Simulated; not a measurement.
Entries from a set of simulations; values are calculated unless marked as measured.

```
! title: Na3Y (built on the sites of a database entry of Li3Bi): from the cell to its phonons
! method: DFT PBEsol, scalar-relativistic, plane waves, PAW
! program: unnamed code
! settings of one run: cutoff 420 eV, 8×8×8 k-mesh, 2×2×2 q-mesh, Methfessel-Paxton occupations, smearing width 0.15 eV
! cost: 2 runs, 2 min in all on 4 threads of Arm Neoverse V1, shared host (the runs of this entry)
! notes: The structure was built from a prototype and need not be the compound’s stable phase. The program’s warnings: phonon interpolation lacks quadrupole term and vibrations at or below zero. With no gap, or one that is small against the smearing, the frequencies hang on the k mesh and the smearing, most of all near Kohn anomalies. The starting cell was built on a prototype and not taken from a measurement, so the phase need not exist. These are harmonic frequencies at zero temperature: anharmonic shifts, linewidths and thermal expansion are left out.
! space group (within 0.01 Å): Fm-3m
! volume per atom: 33.4 Å³
! electronic character: no gap on this mesh
! highest optical mode at the zone centre (no LO-TO term): 154 cm⁻¹
! lowest optical zone-centre mode: 113 cm⁻¹
! lowest mode on the q mesh (acoustic modes at Γ apart): -14.7 cm⁻¹
! highest frequency on the path or at a solved wavevector: 158 cm⁻¹
! imaginary modes on the 2×2×2 q mesh: yes
CELL_PARAMETERS angstrom
0.00000 4.05898 4.05898
4.05898 0.00000 4.05898
4.05898 4.05898 0.00000
ATOMIC_POSITIONS crystal
Na 0.75000 0.75000 0.75000
Na 0.50000 0.50000 0.50000
Na 0.25000 0.25000 0.25000
Y 0.00000 0.00000 0.00000
```

[Logs are printed without paths, hosts, clocks, repeated set-up lines and the standing remarks that a program may print on its own settings, such as how far it seeks lower states.]

[Hosts, paths, dates, database ids (printed as entryN), source tags and the programs' standing remarks are cut or masked in the printed files.]
